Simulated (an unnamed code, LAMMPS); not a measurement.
# Amorphous 75SiO2-25GeO2 (mol %) (96 atoms) under strain, part 2 of 3

Aim: relax amorphous 75SiO2-25GeO2 (mol %) (96 atoms), then change its volume and shape to read moduli from the stress.

unnamed code; Kohn-Sham DFT, PBE, PAW (set soft_2), plane waves.

The cell: 24 Si, 8 Ge and 64 O. The quench rate of 50 K/ps is orders of magnitude faster than experiment. The network of bonds at the start is that of the classical potential that made the cell. The Brillouin zone is sampled at Γ only.

So far. Step 2 (Single point at the start): The r.m.s. force at the start is 0.79 eV/Å. Step 3 (Cell and atoms relaxed): The relaxation converged after 14 steps, with a largest force component of 0.011 eV/Å.

## 4. Single point at the relaxed geometry

One more single point at the end of the walk gives the fuller output and checks the residual forces.

input.yaml reads:

```yaml
crystal:
  lattice:
    - [10.85334, 0.00255, 0.17512]
    - [0.00255, 11.33462, -0.11138]
    - [0.17512, -0.11138, 11.53826]
  atoms:
    - { symbol: Si, position: [0.11854, 0.82202, 0.60392] }
    - { symbol: Si, position: [0.63648, 0.48431, 0.95332] }
    - { symbol: Si, position: [0.33397, 0.20593, 0.05133] }
    - { symbol: Si, position: [0.27794, 0.69175, 0.0009] }
    - { symbol: Si, position: [0.8754, 0.60716, 0.32473] }
    - { symbol: Si, position: [0.4517, 0.95485, 0.60693] }
    [... 84 atom lines left out ...]
    - { symbol: O, position: [0.94524, 0.74954, 0.04759] }
    - { symbol: O, position: [0.19679, 0.16685, 0.01201] }
    - { symbol: O, position: [0.34619, 0.79384, 0.92411] }
    - { symbol: O, position: [0.54175, 0.31534, 0.51116] }
    - { symbol: O, position: [0.20793, 0.10916, 0.70819] }
    - { symbol: O, position: [0.62658, 0.51063, 0.61068] }
kpoints:
  mp_grid: { grid: [1, 1, 1] }
hamiltonian:
  xc: pbe
scf:
  occupations: { method: gaussian, width: 0.05 }
output:
  forces: true
  stress: true
  populations: true
  dos:
    method: { smearing: { sigma: 0.1 } }
    de: 0.1
    projected: { site_lists: { Ge: [Ge], O: [O], Si: [Si] } }
  eigenvalues: true
  write_density: true
  write_potential: true
  volumetric_format: npy
```

Run with:

```sh
> dft run input.yaml --threads 4 --pin off --max-ram 8192MiB --backend cpu --events-out ev --progress --plain --runs-dir out
```

Numbers of over 12 decimals in the logs are rounded to 6 here.

The program printed:

```text
[...]
Crystal: 96 atoms, lattice volume = 1418.937 Å³
Basis set: ecut = 420 eV, 27707 PW (Γ), exchange–correlation on 150×160×160 points (8 copies of the dense FFT grid, shifted against one another)
Bands: 392, of which v1, the nominal top of the filled ones, is band 296 counted from 1 (295 counted from 0)
Symmetry: 1 space group operations
[...]
k-points: 1
[...]
SCF iter   1: F=—  HF=-86008.249817 eV  |F-HF|=—  |Δ(HF+E_count)|=         —  Δρ=2.16e-3  dr2=9.79e-2  ethr=1.77e-3  ⟨swp⟩=5.0  Hψ=1664  notcnv=0  defer=85
[...]
SCF iter   9: F=-86008.238235 eV  HF=-86008.238235 eV  |F-HF|=2.42e-8  |Δ(HF+E_count)|=   9.83e-8  Δρ=2.15e-6  dr2=5.84e-8  ethr=1.69e-11  ⟨swp⟩=18.0  Hψ=3246  notcnv=0
SCF 1 converged in 9 iterations: F = -86008.238235 eV  dr2 = 5.84e-8
[...]
SCF converged after 9 iterations
Free energy (F): -86008.238235 eV
[...]
Internal energy: -86008.238235 eV  (E = F + TS)
E sigma→0 (E₀):  -86008.238235 eV
Fermi energy:    3.673661 eV
[...]
--- Forces (eV/Å), atoms counted from 1 ---
  atom   1  Si    -0.00071697     0.00037132     0.00005587
  atom   2  Si     0.00057517     0.00174992    -0.00074661
  atom   3  Si     0.00939115     0.00025677     0.00237288
  atom   4  Si     0.00300931    -0.00304479     0.00247064
  atom   5  Si    -0.00362093    -0.00197318     0.00097538
  atom   6  Si     0.00144386     0.00460643     0.00159053
  atom   7  Si     0.00720016     0.00301320     0.01075597
  atom   8  Si    -0.00057586     0.00288345    -0.00030424
  atom   9  Si    -0.00239917     0.00536877     0.00125887
  atom  10  Si    -0.00719896     0.00149305    -0.00334599
  atom  11  Si     0.00133654     0.00115098    -0.00150464
  atom  12  Si    -0.00335105    -0.00379435    -0.00076905
  atom  13  Si    -0.01118965    -0.00321556     0.00579877
  atom  14  Si    -0.00055674     0.00322817     0.00094354
[...]
atom  95  O      0.00041563    -0.00285268     0.00132877
  atom  96  O     -0.00118720     0.00210142     0.00366696
  max |Σ_I F_I| component: 5.96e-5 eV/Å
--- Stress (GPa, compression-positive) ---
       -0.035230      -0.000623       0.008291
       -0.000623      -0.011107      -0.009467
        0.008290      -0.009468       0.009770
  P = ⅓ Tr σ = -0.0122 GPa (-0.122 kbar)
--- Band table (eV) ---
[...]
--- Löwdin populations: 96 sites ---
  site symbol       q [e]
     0     Si      2.2339
     1     Si      2.2510
     2     Si      2.2108
[...]
95      O      6.7413
  spilling = 0.010810 (of n_electrons = 592.000000)
```

Run time: 15 s. Hardware: 4 threads of Intel Xeon Platinum 8488C (Sapphire Rapids), shared host; peak memory 2 GiB.

Numbers from this run:

```yaml
free_energy: -86008.2382 eV
free_energy_per_atom: -895.9191 eV/atom
scf_cycles: 9
pressure: -0.01219 GPa
r_m_s_force_component: 0.00301 eV/Å
longest_force: 0.01329 eV/Å
fermi_energy: 3.674 eV
spacing_of_highest_filled_and_lowest_empty_level: 4.133 eV
spilling_of_the_projection: 0.01081
```

## 5. Volume -3 %

The relaxed cell is scaled evenly and the atoms are relaxed again; the stress at the end gives one point of P(V).

input.yaml, the sections that differ from step 4:

```yaml
crystal:
  lattice:
    - [10.7437, 0.00252, 0.17335]
    - [0.00252, 11.22012, -0.11025]
    - [0.17335, -0.11025, 11.4217]
  atoms:
    [... the 96 atom lines of step 4 ...]
output:
  forces: true
  eigenvalues: true
  stress: true
relax:
  f_tol: 0.05
  max_steps: 70
# kpoints, hamiltonian, scf: as in step 4
```

The program printed:

```text
Warning: output.stress: scf.convergence.dr2_threshold = 1e-7 eV (the SCF's general default) is looser than the 9.6e-9 eV advised for a printed stress (1e-10 eV for each atom of the cell: 96). What an SCF threshold leaves in a stress goes as its square root, and in the free energy as the threshold itself, and one threshold admits the most on a small cell: [...]
[...]
Crystal: 96 atoms, lattice volume = 1376.368 Å³
Basis set: ecut = 420 eV, 26877 PW (Γ), exchange–correlation on 144×160×160 points (8 copies of the dense FFT grid, shifted against one another)
Bands: 392, of which v1, the nominal top of the filled ones, is band 296 counted from 1 (295 counted from 0)
Symmetry: 1 space group operations
[...]
k-points: 1
[...]
SCF iter   1: F=—  HF=-86007.609528 eV  |F-HF|=—  |Δ(HF+E_count)|=         —  Δρ=2.13e-3  dr2=9.51e-2  ethr=1.77e-3  ⟨swp⟩=5.0  Hψ=1663  notcnv=0  defer=85
[...]
SCF iter   5: F=—  HF=-86007.600106 eV  |F-HF|=—  |Δ(HF+E_count)|=   5.82e-5  Δρ=1.05e-4  dr2=1.32e-4  ethr=8.63e-8  ⟨swp⟩=2.0  Hψ=512  notcnv=0  defer=88
SCF iter   6: F=-86007.600092 eV  HF=-86007.600093 eV  |F-HF|=1.79e-6  |Δ(HF+E_count)|=   1.23e-5  Δρ=2.89e-5  dr2=1.06e-5  ethr=1.06e-8  ⟨swp⟩=12.0  Hψ=2207  notcnv=0
SCF 1 converged in 6 iterations: F = -86007.600092 eV  dr2 = 1.06e-5
[...]
relax step   1: F+E_penalty+E_count = -86007.60009159 eV  Δ(F+E_penalty+E_count) = +0.000e0 eV  max|allowed force component| = 5.103e-1 eV/Å  Δτ_max = 0.0000 Å  (6 SCF iters, dr2 threshold 6.25e-5 eV, accepted)
[...]
relax step   2: F+E_penalty+E_count = -86007.81442602 eV  Δ(F+E_penalty+E_count) = -2.143e-1 eV  max|allowed force component| = 3.339e-1 eV/Å  Δτ_max = 0.0301 Å  (6 SCF iters, dr2 threshold 1.63e-5 eV, accepted)
[...]
relax step   3: F+E_penalty+E_count = -86007.99737945 eV  Δ(F+E_penalty+E_count) = -1.830e-1 eV  max|allowed force component| = 1.800e-1 eV/Å  Δτ_max = 0.0558 Å  (7 SCF iters, dr2 threshold 6.97e-6 eV, accepted)
relax step   4: F+E_penalty+E_count = -86008.04797289 eV  Δ(F+E_penalty+E_count) = -5.059e-2 eV  max|allowed force component| = 7.119e-2 eV/Å  Δτ_max = 0.1194 Å  (7 SCF iters, dr2 threshold 9.43e-6 eV, accepted)
[...]
relax step   5: F+E_penalty+E_count = -86008.05196528 eV  Δ(F+E_penalty+E_count) = -3.992e-3 eV  max|allowed force component| = 3.390e-2 eV/Å  Δτ_max = 0.0293 Å  (8 SCF iters, accepted)
SCF converged after 8 iterations
Free energy (F): -86008.051965 eV
[...]
Internal energy: -86008.051965 eV  (E = F + TS)
E sigma→0 (E₀):  -86008.051965 eV
Fermi energy:    3.969755 eV
[...]
Σ components = -86008.051965   (vs F -86008.051965, Δ=0.00e0)
--- Forces (eV/Å), atoms counted from 1 ---
  atom   1  Si     0.00326656    -0.00884247    -0.01275134
  atom   2  Si     0.00162683     0.00794092     0.00673919
  atom   3  Si     0.00658232     0.00509007     0.00741525
  atom   4  Si    -0.00465227    -0.00400743     0.00347572
[...]
atom  96  O     -0.00116666     0.00310155     0.00129680
  max |Σ_I F_I| component: 5.02e-5 eV/Å
--- Stress (GPa, compression-positive) ---
        1.392372       0.032275       0.002966
        0.032275       1.510316      -0.077249
        0.002965      -0.077250       1.468437
  P = ⅓ Tr σ = 1.4570 GPa (14.570 kbar)
--- Band table (eV) ---
[...]
--- Relaxed structure (5 steps of the walk, 5 accepted, 0 SCFs on fresh bases) ---
  F+E_penalty+E_count = -86008.05196528 eV   max|allowed force component| = 3.390e-2 eV/Å
  atoms:
    - { symbol: Si, position: [0.118905, 0.821282, 0.605496] }
    - { symbol: Si, position: [0.635977, 0.480989, 0.952451] }
    - { symbol: Si, position: [0.335657, 0.201957, 0.046611] }
    - { symbol: Si, position: [0.277508, 0.691099, 0.000946533] }
[...]
- { symbol: O, position: [0.626240, 0.515598, 0.606157] }
```

Wall time 45 s (4 threads); peak memory 1.9 GiB; 2.8 min of CPU time.

The program notes that the SCF threshold is loose for the stress.

The relaxation converged after 5 steps, 0.452 eV below its start, with a largest force component of 0.034 eV/Å.

Volume -3 %: the energy stands 0.186 eV above that of the reference, at a pressure of 1.46 GPa.

## 6. Volume +3 %

The relaxed cell is scaled to another volume.

Input and log are left out; they have the form of those shown for this kind of step.

It took 48 s on 4 threads of Intel Xeon Platinum 8488C (Sapphire Rapids), shared host; peak memory 2.1 GiB.

The relaxation converged after 5 steps, 0.383 eV below its start, with a largest force component of 0.025 eV/Å.

Volume +3 %: the energy stands 0.193 eV above that of the reference, at a pressure of -1.49 GPa.

## 7. Volume -6 %

The relaxed cell is scaled to another volume.

input.yaml, the sections that differ from step 5:

```yaml
crystal:
  lattice:
    - [10.63178, 0.0025, 0.17155]
    - [0.0025, 11.10324, -0.10911]
    - [0.17155, -0.10911, 11.30272]
  atoms:
    [... the 96 atom lines of step 4 ...]
# kpoints, hamiltonian, scf, output, relax: as in step 5
```

The program printed:

```text
[...]
Crystal: 96 atoms, lattice volume = 1333.801 Å³
Basis set: ecut = 420 eV, 26055 PW (Γ), exchange–correlation on 144×150×160 points (8 copies of the dense FFT grid, shifted against one another)
Bands: 392, of which v1, the nominal top of the filled ones, is band 296 counted from 1 (295 counted from 0)
Symmetry: 1 space group operations
[...]
k-points: 1
[...]
SCF iter   1: F=—  HF=-86005.540682 eV  |F-HF|=—  |Δ(HF+E_count)|=         —  Δρ=2.13e-3  dr2=9.41e-2  ethr=1.77e-3  ⟨swp⟩=5.0  Hψ=1663  notcnv=0  defer=86
[...]
SCF iter   5: F=—  HF=-86005.531686 eV  |F-HF|=—  |Δ(HF+E_count)|=   4.07e-5  Δρ=1.02e-4  dr2=1.17e-4  ethr=7.83e-8  ⟨swp⟩=2.0  Hψ=512  notcnv=0  defer=88
SCF iter   6: F=-86005.531675 eV  HF=-86005.531676 eV  |F-HF|=7.54e-7  |Δ(HF+E_count)|=   1.05e-5  Δρ=2.66e-5  dr2=8.61e-6  ethr=1.06e-8  ⟨swp⟩=13.0  Hψ=2239  notcnv=0
SCF 1 converged in 6 iterations: F = -86005.531675 eV  dr2 = 8.61e-6
[...]
relax step   1: F+E_penalty+E_count = -86005.53167497 eV  Δ(F+E_penalty+E_count) = +0.000e0 eV  max|allowed force component| = 1.084e0 eV/Å  Δτ_max = 0.0000 Å  (6 SCF iters, dr2 threshold 6.25e-5 eV, accepted)
[...]
relax step   2: F+E_penalty+E_count = -86006.42819753 eV  Δ(F+E_penalty+E_count) = -8.965e-1 eV  max|allowed force component| = 7.162e-1 eV/Å  Δτ_max = 0.0579 Å  (6 SCF iters, dr2 threshold 7.34e-5 eV, accepted)
[...]
relax step   3: F+E_penalty+E_count = -86007.22270229 eV  Δ(F+E_penalty+E_count) = -7.945e-1 eV  max|allowed force component| = 4.445e-1 eV/Å  Δτ_max = 0.1249 Å  (7 SCF iters, dr2 threshold 3.21e-5 eV, accepted)
relax step   4: F+E_penalty+E_count = -86007.42905172 eV  Δ(F+E_penalty+E_count) = -2.063e-1 eV  max|allowed force component| = 4.639e-1 eV/Å  Δτ_max = 0.2000 Å  (6 SCF iters, dr2 threshold 7.61e-5 eV, accepted)
relax step   5: F+E_penalty+E_count = -86007.47428199 eV  Δ(F+E_penalty+E_count) = -4.523e-2 eV  max|allowed force component| = 9.894e-2 eV/Å  Δτ_max = 0.0868 Å  (6 SCF iters, dr2 threshold 8.29e-5 eV, accepted)
[...]
relax step   6: F+E_penalty+E_count = -86007.48098932 eV  Δ(F+E_penalty+E_count) = -6.707e-3 eV  max|allowed force component| = 3.376e-2 eV/Å  Δτ_max = 0.0436 Å  (9 SCF iters, accepted)
SCF converged after 9 iterations
Free energy (F): -86007.480989 eV
[...]
Internal energy: -86007.480989 eV  (E = F + TS)
E sigma→0 (E₀):  -86007.480989 eV
Fermi energy:    4.286956 eV
[...]
Σ components = -86007.480989   (vs F -86007.480989, Δ=0.00e0)
--- Forces (eV/Å), atoms counted from 1 ---
  atom   1  Si     0.00404234     0.00288653    -0.00886790
  atom   2  Si    -0.00610075    -0.00738026     0.00440714
  atom   3  Si     0.01055007    -0.01150871     0.00012982
  atom   4  Si    -0.02114270     0.01071723    -0.00130119
[...]
atom  96  O      0.00341016    -0.00013513    -0.00292541
  max |Σ_I F_I| component: 7.57e-5 eV/Å
--- Stress (GPa, compression-positive) ---
        2.779807       0.060016      -0.018567
        0.060015       3.038456      -0.127200
       -0.018568      -0.127201       2.901373
  P = ⅓ Tr σ = 2.9065 GPa (29.065 kbar)
--- Band table (eV) ---
[...]
--- Relaxed structure (6 steps of the walk, 6 accepted, 0 SCFs on fresh bases) ---
  F+E_penalty+E_count = -86007.48098932 eV   max|allowed force component| = 3.376e-2 eV/Å
  atoms:
    - { symbol: Si, position: [0.120157, 0.820836, 0.607538] }
    - { symbol: Si, position: [0.635881, 0.476124, 0.952191] }
    - { symbol: Si, position: [0.338430, 0.195978, 0.041233] }
    - { symbol: Si, position: [0.276812, 0.690179, -0.000305195] }
[...]
- { symbol: O, position: [0.625976, 0.521305, 0.602363] }
```

Elapsed: 55 s, on 4 threads; peak memory 1.9 GiB.

The relaxation converged after 6 steps, 1.95 eV below its start, with a largest force component of 0.034 eV/Å.

Volume -6 %: the energy stands 0.757 eV above that of the reference, at a pressure of 2.91 GPa.

## 8. Volume +6 %

The relaxed cell is scaled to another volume.

Input and log are left out; they have the form of those shown for this kind of step.

Run time: 58 s. Hardware: 4 threads of Intel Xeon Platinum 8488C (Sapphire Rapids), shared host; peak memory 2.1 GiB.

The relaxation converged after 6 steps, 1.42 eV below its start, with a largest force component of 0.020 eV/Å.

Volume +6 %: the energy stands 0.772 eV above that of the reference, at a pressure of -2.96 GPa.

## 9. Volume -10 %

The relaxed cell is scaled to another volume.

Input and log are left out; they have the form of those shown for this kind of step.

It took 82 s on 4 threads of Intel Xeon Platinum 8488C (Sapphire Rapids), shared host; peak memory 1.9 GiB; 5.1 min of CPU time.

The relaxation converged after 9 steps, 5.99 eV below its start, with a largest force component of 0.012 eV/Å.

Volume -10 %: the energy stands 2.12 eV above that of the reference, at a pressure of 4.88 GPa.

## 10. Stretched by 1 % along x

The relaxed cell is strained along x alone, which gives the stiffness along x and its coupling to y and z.

input.yaml, the sections that differ from step 7:

```yaml
crystal:
  lattice:
    - [10.96187, 0.00255, 0.17512]
    - [0.00258, 11.33462, -0.11138]
    - [0.17687, -0.11138, 11.53826]
  atoms:
    [... the 96 atom lines of step 4 ...]
# kpoints, hamiltonian, scf, output, relax: as in step 7
```

The program printed:

```text
[...]
Crystal: 96 atoms, lattice volume = 1433.126 Å³
Basis set: ecut = 420 eV, 28007 PW (Γ), exchange–correlation on 150×160×160 points (8 copies of the dense FFT grid, shifted against one another)
Bands: 392, of which v1, the nominal top of the filled ones, is band 296 counted from 1 (295 counted from 0)
Symmetry: 1 space group operations
[...]
k-points: 1
[...]
SCF iter   1: F=—  HF=-86008.115705 eV  |F-HF|=—  |Δ(HF+E_count)|=         —  Δρ=2.18e-3  dr2=9.97e-2  ethr=1.77e-3  ⟨swp⟩=5.0  Hψ=1663  notcnv=0  defer=85
[...]
SCF iter   5: F=—  HF=-86008.103594 eV  |F-HF|=—  |Δ(HF+E_count)|=   9.01e-5  Δρ=1.11e-4  dr2=1.59e-4  ethr=1.02e-7  ⟨swp⟩=2.0  Hψ=515  notcnv=0  defer=87
SCF iter   6: F=-86008.103574 eV  HF=-86008.103578 eV  |F-HF|=3.47e-6  |Δ(HF+E_count)|=   1.64e-5  Δρ=3.26e-5  dr2=1.39e-5  ethr=1.06e-8  ⟨swp⟩=12.0  Hψ=2188  notcnv=0
SCF 1 converged in 6 iterations: F = -86008.103574 eV  dr2 = 1.39e-5
[...]
relax step   1: F+E_penalty+E_count = -86008.10357424 eV  Δ(F+E_penalty+E_count) = +0.000e0 eV  max|allowed force component| = 3.843e-1 eV/Å  Δτ_max = 0.0000 Å  (6 SCF iters, dr2 threshold 6.25e-5 eV, accepted)
[...]
relax step   2: F+E_penalty+E_count = -86008.15773159 eV  Δ(F+E_penalty+E_count) = -5.416e-2 eV  max|allowed force component| = 2.460e-1 eV/Å  Δτ_max = 0.0139 Å  (6 SCF iters, dr2 threshold 9.23e-6 eV, accepted)
[...]
relax step   3: F+E_penalty+E_count = -86008.19654843 eV  Δ(F+E_penalty+E_count) = -3.882e-2 eV  max|allowed force component| = 7.053e-2 eV/Å  Δτ_max = 0.0502 Å  (7 SCF iters, dr2 threshold 3.78e-6 eV, accepted)
[...]
relax step   4: F+E_penalty+E_count = -86008.19881702 eV  Δ(F+E_penalty+E_count) = -2.269e-3 eV  max|allowed force component| = 2.621e-2 eV/Å  Δτ_max = 0.0211 Å  (7 SCF iters, accepted)
SCF converged after 7 iterations
Free energy (F): -86008.198817 eV
[...]
Internal energy: -86008.198817 eV  (E = F + TS)
E sigma→0 (E₀):  -86008.198817 eV
Fermi energy:    3.576094 eV
[...]
Σ components = -86008.198817   (vs F -86008.198817, Δ=0.00e0)
--- Forces (eV/Å), atoms counted from 1 ---
  atom   1  Si     0.00215614    -0.00520633     0.00036480
  atom   2  Si    -0.00583537    -0.00575291     0.00362977
  atom   3  Si    -0.00190359    -0.00009980     0.00448625
  atom   4  Si    -0.00693994     0.00110355     0.00160904
[...]
atom  96  O     -0.00023472    -0.00586140    -0.00063888
  max |Σ_I F_I| component: 1.03e-4 eV/Å
--- Stress (GPa, compression-positive) ---
       -0.942774      -0.017275       0.022035
       -0.017274      -0.268369       0.021304
        0.022034       0.021303      -0.254614
  P = ⅓ Tr σ = -0.4886 GPa (-4.886 kbar)
--- Band table (eV) ---
[...]
--- Relaxed structure (4 steps of the walk, 4 accepted, 0 SCFs on fresh bases) ---
  F+E_penalty+E_count = -86008.19881702 eV   max|allowed force component| = 2.621e-2 eV/Å
  atoms:
    - { symbol: Si, position: [0.117683, 0.823227, 0.602495] }
    - { symbol: Si, position: [0.637209, 0.483823, 0.953842] }
    - { symbol: Si, position: [0.332750, 0.205214, 0.052188] }
    - { symbol: Si, position: [0.277480, 0.691933, 0.00159726] }
[...]
- { symbol: O, position: [0.626033, 0.509152, 0.611177] }
```

Run time: 48 s. Hardware: 4 threads; peak memory 2 GiB; 2.9 min of CPU time.

The relaxation converged after 4 steps, 0.0952 eV below its start, with a largest force component of 0.026 eV/Å.

Stretched by 1 % along x: the energy stands 0.0394 eV above that of the reference, at a pressure of -0.489 GPa.

(Continued in part 3 of 3.)

[Logs are printed without paths, hosts, clocks, repeated set-up lines and the standing remarks that a program may print on its own settings, such as how far it seeks lower states.]

[Hosts, paths, dates, database ids (printed as entryN), source tags and the programs' standing remarks are cut or masked in the printed files.]
